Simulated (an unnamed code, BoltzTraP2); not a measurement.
# Band extrema and thermoelectric coefficients of Ca2TeS (invented, CuAu-ordered zincblende type), part 2 of 3

Aim: where do the bands of Ca2TeS (invented, CuAu-ordered zincblende type) have their extrema, how heavy are electrons and holes, and what Seebeck coefficient follows?

unnamed code; DFT PBE, scalar-relativistic, plane waves, PAW.

So far, gap on the ground-state mesh (eV): step 2 (a first look on a coarse mesh) 3.03; step 3 (relaxing cell and atoms) 2.12. The relaxed cell has a = 4.728, c = 6.691 Å (conventional setting).

**4. Relaxation**

Gaps and masses hang on the geometry, which is therefore relaxed at this level first.

input.yaml

```yaml
crystal:
  lattice:
    - [4.7283776416, 0.0, 0.0]
    - [0.0, 4.7283776416, 0.0]
    - [0.0, 0.0, 6.6911086134]
  atoms:
    - { symbol: S, position: [0.0, 0.0, 0.0] }
    - { symbol: Te, position: [0.5, 0.5, 0.5] }
    - { symbol: Ca, position: [0.0, 0.5, 0.2144024081] }
    - { symbol: Ca, position: [0.5, 0.0, 0.7855975919] }
kpoints:
  mp_grid: { grid: [6, 6, 4] }
hamiltonian:
  xc: pbe
scf:
  occupations: { method: gaussian, width: 0.02 }
output:
  forces: true
  stress: true
  eigenvalues: true
  write_density: true
  write_potential: true
  elf: true
  volumetric_format: npy
relax:
  adjacent_minimum: "off"
  f_tol: 0.005
  max_steps: 80
  cell: { stress_tol: 0.05 }
```

The run is started by

```console
$ dft run input.yaml --threads 2 --pin off --max-ram 5120MiB --backend cpu --events-out ev --progress --plain --runs-dir out
```

Numbers of over 12 decimals in the logs are rounded to 6 here.

Log:

```text
[...]
Crystal: 4 atoms, lattice volume = 149.597 Å³
Basis set: ecut = 420 eV, 2895 PW (Γ), exchange–correlation on 64×64×90 points (8 copies of the dense FFT grid, shifted against one another)
Bands: 26, of which v1, the nominal top of the filled ones, is band 21 counted from 1 (20 counted from 0)
Symmetry: 8 space group operations
[...]
k-points: 30 of 144 (time reversal used)
[...]
SCF iter   1: F=—  HF=-11522.274740 eV  |F-HF|=—  |Δ(HF+E_count)|=         —  Δρ=1.05e-3  dr2=3.58e-3  ethr=1.77e-3  ⟨swp⟩=10.3  Hψ=4722  notcnv=0
[...]
SCF iter   7: F=-11522.275777 eV  HF=-11522.275777 eV  |F-HF|=5.04e-9  |Δ(HF+E_count)|=   1.98e-7  Δρ=2.64e-6  dr2=1.66e-8  ethr=2.38e-10  ⟨swp⟩=14.9  Hψ=5873  notcnv=0
SCF 1 converged in 7 iterations: F = -11522.275777 eV  dr2 = 1.66e-8
[...]
relax step   1: F+E_penalty+E_count = -11522.27577722 eV  Δ(F+E_penalty+E_count) = +0.000e0 eV  max|allowed force component| = 1.200e-2 eV/Å  Δτ_max = 0.0000 Å  P = -0.046 GPa  Ω = 149.597 Å³  (7 SCF iters, dr2 threshold 1.00e-7 eV, accepted)
Crystal: 4 atoms, lattice volume = 149.337 Å³
Basis set: ecut = 420 eV, 2887 PW (Γ), exchange–correlation on 64×64×90 points (8 copies of the dense FFT grid, shifted against one another)
[...]
SCF iter   5: F=-11522.275952 eV  HF=-11522.275952 eV  |F-HF|=1.24e-8  |Δ(HF+E_count)|=   1.36e-7  Δρ=1.97e-6  dr2=1.31e-8  ethr=7.83e-11  ⟨swp⟩=11.1  Hψ=5398  notcnv=0
SCF 2 converged in 5 iterations: F = -11522.275952 eV  dr2 = 1.31e-8
relax step   2: F+E_penalty+E_count = -11522.27595167 eV  Δ(F+E_penalty+E_count) = -1.744e-4 eV  max|allowed force component| = 1.396e-2 eV/Å  Δτ_max = 0.0029 Å  P = +0.012 GPa  Ω = 149.337 Å³  energy of the carried Pulay correction = +1.251e-5 eV  (5 SCF iters, dr2 threshold 3.29e-8 eV, accepted)
Crystal: 4 atoms, lattice volume = 149.243 Å³
Basis set: ecut = 420 eV, 2903 PW (Γ), exchange–correlation on 64×64×90 points (8 copies of the dense FFT grid, shifted against one another)
[...]
SCF iter   5: F=-11522.276116 eV  HF=-11522.276116 eV  |F-HF|=1.16e-9  |Δ(HF+E_count)|=   4.78e-8  Δρ=6.52e-7  dr2=7.88e-10  ethr=2.90e-11  ⟨swp⟩=9.6  Hψ=5160  notcnv=0
SCF 3 converged in 5 iterations: F = -11522.276116 eV  dr2 = 7.88e-10
relax step   3: F+E_penalty+E_count = -11522.27611602 eV  Δ(F+E_penalty+E_count) = -1.643e-4 eV  max|allowed force component| = 9.197e-3 eV/Å  Δτ_max = 0.0020 Å  P = +0.028 GPa  Ω = 149.243 Å³  energy of the carried Pulay correction = +1.706e-5 eV  (5 SCF iters, dr2 threshold 1.22e-8 eV, accepted)
[...]
relax step   4: F+E_penalty+E_count = -11522.27654637 eV  Δ(F+E_penalty+E_count) = -4.304e-4 eV  max|allowed force component| = 1.174e-3 eV/Å  Δτ_max = 0.0074 Å  P = +0.031 GPa  Ω = 149.128 Å³  energy of the carried Pulay correction = +2.265e-5 eV  (6 SCF iters, dr2 threshold 5.29e-9 eV, accepted)
[...]
relax step   5: F+E_penalty+E_count = -11522.27661064 eV  Δ(F+E_penalty+E_count) = -6.427e-5 eV  max|allowed force component| = 1.059e-3 eV/Å  Δτ_max = 0.0025 Å  P = +0.010 GPa  Ω = 149.174 Å³  energy of the carried Pulay correction = +2.039e-5 eV  (8 SCF iters, accepted)
[...]
SCF iter   6: F=-11522.276597 eV  HF=-11522.276597 eV  |F-HF|=9.09e-12  |Δ(HF+E_count)|=  1.42e-10  Δρ=4.78e-8  dr2=6.90e-12  ethr=1.00e-12  ⟨swp⟩=6.0  Hψ=3394  notcnv=0
SCF 6 converged in 6 iterations: F = -11522.276597 eV  dr2 = 6.90e-12
relax step   6: F+E_penalty+E_count = -11522.27659720 eV  Δ(F+E_penalty+E_count) = +1.344e-5 eV  max|allowed force component| = 1.062e-3 eV/Å  Δτ_max = 0.0000 Å  P = +0.010 GPa  Ω = 149.174 Å³  stress off target by 1.24e-2 GPa  SCF on the basis re-selected at this cell (its energy is not comparable with the rows above)  (6 SCF iters)
[...]
SCF converged after 6 iterations
Free energy (F): -11522.276597 eV
[...]
Internal energy: -11522.276597 eV  (E = F + TS)
E sigma→0 (E₀):  -11522.276597 eV
Fermi energy:    4.539469 eV
[...]
--- Forces (eV/Å), atoms counted from 1 ---
  atom   1  S      0.00000000     0.00000000     0.00000000
  atom   2  Te    -0.00000000     0.00000000     0.00000000
  atom   3  Ca    -0.00000000     0.00000000     0.00106171
  atom   4  Ca    -0.00000000     0.00000000    -0.00106171
  max |Σ_I F_I| component: 2.86e-16 eV/Å
--- Stress (GPa, compression-positive) ---
        0.012401       0.000000       0.000000
        0.000000       0.012401       0.000000
        0.000000       0.000000       0.004655
  P = ⅓ Tr σ = 0.0098 GPa (0.098 kbar)
--- Band table (eV; the first three rows and the last of 30) ---
  k-point 0: bands = [... 17 lower, 2.2348, 2.8073, 3.3241, 3.3241, 5.6391, 6.7671, 7.5146, 7.8599, ... 1 higher]
  k-point 1: bands = [... 17 lower, 2.2329, 2.4731, 3.3137, 3.3137, 6.1987, 7.0343, 7.8604, 7.9284, ... 1 higher]
  k-point 2: bands = [... 17 lower, 2.2309, 2.2309, 3.3034, 3.3034, 6.8675, 7.2203, 8.0212, 8.1792, ... 1 higher]
  k-point 29: bands = [... 17 lower, 2.4722, 2.4722, 2.6019, 2.8196, 6.2681, 6.7954, 7.4452, 7.4452, ... 1 higher]
--- Relaxed structure (5 steps of the walk, 5 accepted, 1 SCFs on fresh bases) ---
[...]
cell:  # Å, volume = 149.1742 Å³
    - [4.768481, 0.0, 0]
    - [0.0, 4.768481, 0.0]
    - [0, 0.0, 6.560451]
  atoms:
    - { symbol: S, position: [0, 0.0, 0] }
    - { symbol: Te, position: [0.5, 0.5, 0.5] }
    - { symbol: Ca, position: [0, 0.5, 0.213044] }
    - { symbol: Ca, position: [0.5, 0.0, 0.786956] }
```

It took 38 s on 2 threads of Arm Neoverse V1, shared host; peak memory 0.43 GiB; 74 s of CPU time.

The steps of the relaxation:

```tsv
step	energy less that of the first step (eV)	largest force component (eV/Å)	pressure (GPa)	volume (Å³)
1	0.0000	0.0120	-0.05	149.60
2	-0.0002	0.0140	0.01	149.34
3	-0.0003	0.0092	0.03	149.24
4	-0.0008	0.0012	0.03	149.13
5	-0.0008	0.0011	0.01	149.17
6*	-0.0008	0.0011	0.01	149.17
```

Relaxation steps marked * repeat the geometry before them on a plane-wave basis chosen anew for their cell, so energy and pressure can jump there.

The run keeps the 8 symmetry operations that it works with, so distortions that break them were not tested.

```tsv
conventional cell, symmetrised	before	after	change
a (Å)	4.728	4.768	+0.8 %
b (Å)	4.728	4.768	+0.8 %
c (Å)	6.691	6.560	-2.0 %
volume (Å³/atom)	37.40	37.29	-0.3 %
```

The relaxed structure:

```xyz
4
Lattice="4.7685 0.0000 0.0000 0.0000 4.7685 0.0000 0.0000 0.0000 6.5605" Properties=species:S:1:pos:R:3 pbc="T T T"
S     0.0000    0.0000    0.0000
Te    2.3842    2.3842    3.2802
Ca    0.0000    2.3842    1.3977
Ca    2.3842    0.0000    5.1628
```

Numbers from this step:

| Quantity | Value |
| --- | --- |
| free energy | -11522.2766 eV |
| pressure | 0.009819 GPa |
| energy per atom | -2880.5691 eV |
| volume per atom | 37.29 Å³ |
| gap on the ground-state mesh | 2.199 eV |
| direct gap on the ground-state mesh | 2.315 eV |

ELF in the ac plane at fractional y = 0.000, with atoms of S and Ca within 0.2 Å of it. It is the smooth field of the valence electrons, not physical close to the nuclei.

Values, 19 rows by 14 columns, each cell a mean:
```
0.24 0.63 0.86 0.80 0.36 0.09 0.17 0.23 0.12 0.14 0.58 0.85 0.81 0.44
0.76 0.85 0.86 0.60 0.17 0.34 0.67 0.74 0.56 0.22 0.30 0.77 0.87 0.81
0.86 0.85 0.75 0.30 0.25 0.69 0.84 0.85 0.81 0.53 0.15 0.52 0.82 0.86
0.78 0.74 0.48 0.11 0.44 0.82 0.82 0.77 0.84 0.74 0.20 0.23 0.63 0.77
0.56 0.45 0.18 0.05 0.48 0.84 0.84 0.81 0.86 0.76 0.22 0.07 0.30 0.52
0.23 0.15 0.05 0.03 0.28 0.69 0.82 0.83 0.79 0.56 0.11 0.02 0.09 0.20
0.05 0.03 0.01 0.01 0.06 0.24 0.44 0.49 0.37 0.15 0.02 0.01 0.02 0.04
0.01 0.01 0.01 0.01 0.02 0.03 0.04 0.05 0.03 0.02 0.02 0.01 0.01 0.01
0.01 0.01 0.02 0.02 0.03 0.03 0.04 0.04 0.04 0.03 0.03 0.02 0.01 0.01
0.01 0.01 0.02 0.03 0.04 0.05 0.05 0.05 0.05 0.04 0.03 0.02 0.01 0.01
0.01 0.01 0.01 0.02 0.03 0.04 0.05 0.05 0.04 0.04 0.03 0.02 0.01 0.01
0.02 0.02 0.02 0.02 0.02 0.03 0.03 0.03 0.03 0.03 0.02 0.02 0.02 0.02
0.13 0.09 0.05 0.02 0.02 0.02 0.02 0.02 0.02 0.02 0.02 0.03 0.06 0.11
0.42 0.35 0.21 0.08 0.03 0.02 0.01 0.01 0.01 0.02 0.04 0.13 0.26 0.39
0.70 0.65 0.51 0.28 0.10 0.03 0.01 0.01 0.02 0.05 0.16 0.38 0.57 0.68
0.84 0.81 0.73 0.56 0.30 0.10 0.02 0.01 0.04 0.17 0.42 0.65 0.77 0.83
0.84 0.85 0.82 0.71 0.50 0.22 0.04 0.02 0.09 0.33 0.61 0.77 0.83 0.85
0.49 0.71 0.83 0.79 0.62 0.28 0.05 0.02 0.11 0.43 0.71 0.82 0.81 0.61
0.04 0.46 0.83 0.83 0.60 0.19 0.03 0.02 0.06 0.34 0.74 0.85 0.74 0.22
```
Columns run along a (4.8 Å), rows up along c (6.6 Å). Atoms in or near the plane, at fractional coordinates: S at (0.00, 0.00), Ca at (0.50, 0.79).

Electrostatic potential energy in the ac plane at fractional y = 0.000, with atoms of S and Ca within 0.2 Å of it. With pseudopotentials it is smooth inside the atoms' cores, unlike the true potential.

Ten even steps from '0' (-41 eV) to '9' (9 eV), each cell a mean:
```
21589877889731
24788643578863
78987300158988
99986100037999
99986200047999
99987521368999
99998766788999
99999888899999
99999999999999
99999999999999
99999999999999
99999999999999
99999999999999
99999999999999
99999999999999
89999999999999
46899999999975
12699999999841
31489998999722
```
Columns run along a (4.8 Å; values clipped at the 3rd and 97th percentile), rows up along c (6.6 Å). Atoms in or near the plane, at fractional coordinates: S at (0.00, 0.00), Ca at (0.50, 0.79).

Valence density in the ac plane at fractional y = 0.000, with atoms of S and Ca within 0.2 Å of it. It is the smooth field of the valence electrons, not physical close to the nuclei.

Values in e/Å³, 19 rows by 14 columns, each cell a mean:
```
0.7 1.0 0.9 0.4 0.2 0.1 0.2 0.2 0.1 0.1 0.3 0.6 1.0 0.9
1.0 0.9 0.6 0.3 0.2 0.5 1.1 1.3 0.8 0.3 0.2 0.4 0.8 1.0
0.6 0.5 0.3 0.2 0.4 1.5 3.5 4.2 2.6 0.9 0.2 0.2 0.4 0.5
0.2 0.2 0.1 0.1 0.6 2.6 5.6 6.5 4.4 1.5 0.3 0.1 0.2 0.2
0.1 0.1 0.1 0.1 0.5 2.2 4.9 5.7 3.8 1.3 0.2 0.1 0.1 0.1
0.0 0.0 0.0 0.0 0.2 0.9 2.2 2.7 1.7 0.5 0.1 0.0 0.0 0.0
0.0 0.0 0.0 0.0 0.1 0.2 0.5 0.6 0.4 0.1 0.0 0.0 0.0 0.0
0.0 0.0 0.0 0.0 0.0 0.0 0.1 0.1 0.1 0.0 0.0 0.0 0.0 0.0
0.0 0.0 0.0 0.0 0.0 0.0 0.0 0.0 0.0 0.0 0.0 0.0 0.0 0.0
0.0 0.0 0.0 0.0 0.0 0.0 0.0 0.0 0.0 0.0 0.0 0.0 0.0 0.0
0.0 0.0 0.0 0.0 0.0 0.0 0.0 0.0 0.0 0.0 0.0 0.0 0.0 0.0
0.0 0.0 0.0 0.0 0.0 0.0 0.0 0.0 0.0 0.0 0.0 0.0 0.0 0.0
0.0 0.0 0.0 0.0 0.0 0.0 0.0 0.0 0.0 0.0 0.0 0.0 0.0 0.0
0.0 0.0 0.0 0.0 0.0 0.0 0.0 0.0 0.0 0.0 0.0 0.0 0.0 0.0
0.1 0.1 0.1 0.0 0.0 0.0 0.0 0.0 0.0 0.0 0.0 0.1 0.1 0.1
0.4 0.3 0.2 0.1 0.0 0.0 0.0 0.0 0.0 0.0 0.1 0.1 0.2 0.4
0.9 0.7 0.4 0.2 0.1 0.0 0.0 0.0 0.0 0.0 0.1 0.3 0.6 0.8
0.9 1.0 0.7 0.3 0.1 0.1 0.0 0.0 0.0 0.1 0.2 0.5 0.9 1.0
0.2 0.9 0.9 0.4 0.2 0.1 0.0 0.0 0.0 0.1 0.2 0.6 1.0 0.6
```
Columns run along a (4.8 Å), rows up along c (6.6 Å). Atoms in or near the plane, at fractional coordinates: S at (0.00, 0.00), Ca at (0.50, 0.79).

**5. Tighter thresholds**

The runs that follow take small differences, which need a base closer to rest than an ordinary relaxation gives.

input.yaml

```yaml
crystal:
  lattice:
    - [4.7684810018, 0.0, 0.0]
    - [0.0, 4.7684810018, 0.0]
    - [0.0, 0.0, 6.5604514368]
  atoms:
    - { symbol: S, position: [0.0, 0.0, 0.0] }
    - { symbol: Te, position: [0.5, 0.5, 0.5] }
    - { symbol: Ca, position: [0.0, 0.5, 0.2130440307] }
    - { symbol: Ca, position: [0.5, 0.0, 0.7869559693] }
kpoints:
  mp_grid: { grid: [6, 6, 4] }
hamiltonian:
  xc: pbe
scf:
  occupations: { method: fixed }
output:
  forces: true
  stress: true
  eigenvalues: true
relax:
  adjacent_minimum: "off"
  f_tol: 0.001
  max_steps: 60
  cell: { stress_tol: 0.01 }
```

Log:

```text
[...]
Crystal: 4 atoms, lattice volume = 149.174 Å³
Basis set: ecut = 420 eV, 2933 PW (Γ), exchange–correlation on 64×64×90 points (8 copies of the dense FFT grid, shifted against one another)
Bands: 26, of which v1, the nominal top of the filled ones, is band 21 counted from 1 (20 counted from 0)
Symmetry: 8 space group operations
[...]
k-points: 30 of 144 (time reversal used)
[...]
--- Relaxed structure (2 steps of the walk, 2 accepted, 1 SCFs on fresh bases) ---
[...]
cell:  # Å, volume = 149.2260 Å³
    - [4.769316, 0, 0]
    - [0, 4.769316, 0.0]
    - [0, 0.0, 6.560430]
  atoms:
    - { symbol: S, position: [0, 0, 0.0] }
    - { symbol: Te, position: [0.5, 0.5, 0.5] }
    - { symbol: Ca, position: [0, 0.5, 0.213087] }
    - { symbol: Ca, position: [0.5, 0, 0.786913] }
[key lines of the parts left out:]
SCF converged after 6 iterations
Free energy (F): -11522.276600 eV
Fermi energy:    3.435933 eV
P = ⅓ Tr σ = -0.0009 GPa (-0.009 kbar)
```

Run time: 18 s. Hardware: 2 threads; peak memory 0.42 GiB; 36 s of CPU time.

Little changed from the start: no atom moved by 0.005 Å and no cell edge by 0.1 %.

This step gave:

| Property | Result |
| --- | --- |
| pressure | -9.06e-4 GPa |
| energy per atom | -2880.5692 eV |
| volume per atom | 37.31 Å³ |
| gap on the ground-state mesh | 2.201 eV |
| direct gap on the ground-state mesh | 2.317 eV |

**6. Band mesh and path**

A mesh of 12×12×10 points at fixed density shows where the extrema lie and feeds the interpolation.

input.yaml

```yaml
crystal:
  lattice:
    - [4.7693155923, 0.0, 0.0]
    - [0.0, 4.7693155923, 0.0]
    - [0.0, 0.0, 6.5604298346]
  atoms:
    - { symbol: S, position: [0.0, 0.0, 0.0] }
    - { symbol: Te, position: [0.5, 0.5, 0.5] }
    - { symbol: Ca, position: [0.0, 0.5, 0.2130866902] }
    - { symbol: Ca, position: [0.5, 0.0, 0.7869133098] }
kpoints:
  mp_grid: { grid: [6, 6, 4] }
  band_path:
    path:
      - [[0.0, 0.0, 0.0], [0.0, 0.5, 0.0], [0.5, 0.5, 0.0], [0.0, 0.0, 0.0], [0.0, 0.0, 0.5], [0.0, 0.5, 0.5], [0.5, 0.5, 0.5], [0.0, 0.0, 0.5]]
      - [[0.0, 0.5, 0.0], [0.0, 0.5, 0.5]]
      - [[0.5, 0.5, 0.0], [0.5, 0.5, 0.5]]
    npoints: 8
hamiltonian:
  xc: pbe
scf:
  occupations: { method: gaussian, width: 0.01 }
  n_extra_bands: 10
output:
  eigenvalues: true
  boltztrap: { nscf_kmesh: [12, 12, 10] }
checkpoint:
  read: start.run
  write: ck
  compress: false
  write_wavefunctions: false
  write_every: 100000
```

Log:

```text
Warning: checkpoint.read: basis.xc_grid differs: saved 2, current 1 (points along each axis for each point of the dense box; where the key is left out runs that use forces, runs that use the stress, dielectric runs by a finite field, finite-displacement phonons, runs of phonons.displacement_patterns under a GGA or a meta-GGA, phonons by method: dfpt, dielectric runs by the response, runs on support functions, runs on [...]
[...]
Crystal: 4 atoms, lattice volume = 149.226 Å³
Basis set: ecut = 420 eV, 2933 PW (Γ)
Bands: 31, of which v1, the nominal top of the filled ones, is band 21 counted from 1 (20 counted from 0)
Symmetry: 8 space group operations
[...]
k-points: 30 of 144 (time reversal used)
[...]
SCF iter   3: F=-11522.276693 eV  HF=-11522.276693 eV  |F-HF|=2.64e-9  |Δ(HF+E_count)|=   1.62e-9  Δρ=6.55e-7  dr2=5.76e-10  ethr=4.29e-12  ⟨swp⟩=1.0  Hψ=2130  notcnv=0
SCF 1 converged in 3 iterations: F = -11522.276693 eV  dr2 = 5.76e-10
[...]
NSCF: frozen V_eff on 75 k-points
[...]
SCF converged after 3 iterations
Free energy (F): -11522.276693 eV
[...]
Internal energy: -11522.276693 eV  (E = F + TS)
E sigma→0 (E₀):  -11522.276693 eV
Fermi energy:    4.536546 eV
[...]
--- Band table (eV; the first three rows and the last of 30) ---
  k-point 0: bands = [... 17 lower, 2.2333, 2.8050, 3.3204, 3.3204, 5.6371, 6.7635, 7.5115, 7.8567, ... 6 higher]
  k-point 1: bands = [... 17 lower, 2.2314, 2.4710, 3.3101, 3.3101, 6.1968, 7.0306, 7.8572, 7.9253, ... 6 higher]
  k-point 2: bands = [... 17 lower, 2.2294, 2.2294, 3.2998, 3.2998, 6.8652, 7.2177, 8.0182, 8.1760, ... 6 higher]
  k-point 29: bands = [... 17 lower, 2.4692, 2.4692, 2.6000, 2.8168, 6.2663, 6.7927, 7.4425, 7.4425, ... 6 higher]
```

Elapsed: 41 s, on 2 threads; peak memory 0.61 GiB.

Numbers from this step:

```yaml
free_energy: -11522.2767 eV
```

The electronic bands at the labelled points (eV, zero at the Fermi level of the run; v1 is the highest filled band, c1 the lowest empty one):

```tsv
point	v4	v3	v2	v1	c1	c2	c3	c4
Γ	-2.30	-1.73	-1.22	-1.22	1.10	2.23	2.98	3.32
halfway	-2.30	-1.86	-1.76	-1.16	1.59	2.98	3.00	3.11
X	-2.29	-2.24	-1.94	-1.10	2.29	2.82	3.09	3.26
halfway	-2.08	-1.87	-1.78	-1.45	1.70	2.38	3.04	3.27
M	-1.87	-1.68	-1.68	-1.61	1.43	1.96	3.01	3.01
halfway	-2.41	-1.72	-1.66	-1.56	1.62	2.58	3.12	3.49
Γ	-2.30	-1.73	-1.22	-1.22	1.10	2.23	2.98	3.32
halfway	-2.31	-2.07	-1.23	-1.23	1.66	2.49	3.32	3.39
Z	-2.31	-2.31	-1.24	-1.24	2.33	2.68	3.48	3.64
halfway	-2.30	-1.92	-1.58	-1.19	2.73	2.82	3.40	3.41
R	-2.29	-1.68	-1.66	-1.14	2.90	2.98	3.24	3.33
halfway	-2.49	-1.70	-1.69	-1.64	2.19	2.79	3.06	3.06
A	-2.07	-2.07	-1.94	-1.72	1.73	2.26	2.91	2.91
halfway	-2.44	-1.78	-1.69	-1.48	2.51	3.01	3.07	3.23
Z	-2.31	-2.31	-1.24	-1.24	2.33	2.68	3.48	3.64
jump to X	-2.29	-2.24	-1.94	-1.10	2.29	2.82	3.09	3.26
halfway	-2.29	-1.88	-1.78	-1.12	2.54	3.03	3.09	3.26
R	-2.29	-1.68	-1.66	-1.14	2.90	2.98	3.24	3.33
jump to M	-1.87	-1.68	-1.68	-1.61	1.43	1.96	3.01	3.01
halfway	-1.90	-1.85	-1.85	-1.67	1.58	2.10	2.95	2.95
A	-2.07	-2.07	-1.94	-1.72	1.73	2.26	2.91	2.91
```

The path shows an indirect gap of 2.20 eV (valence top at X, conduction bottom at Γ). The least direct gap is 2.32 eV.

(Part 2 of 3 ends here.)

[Launcher and loader lines and one remark on files are left out of these logs.]

[Logs are printed without paths, hosts, clocks, repeated set-up lines and the standing remarks that a program may print on its own settings, such as how far it seeks lower states.]

[Hosts, paths, dates, database ids (printed as entryN), source tags and the programs' standing remarks are cut or masked in the printed files.]
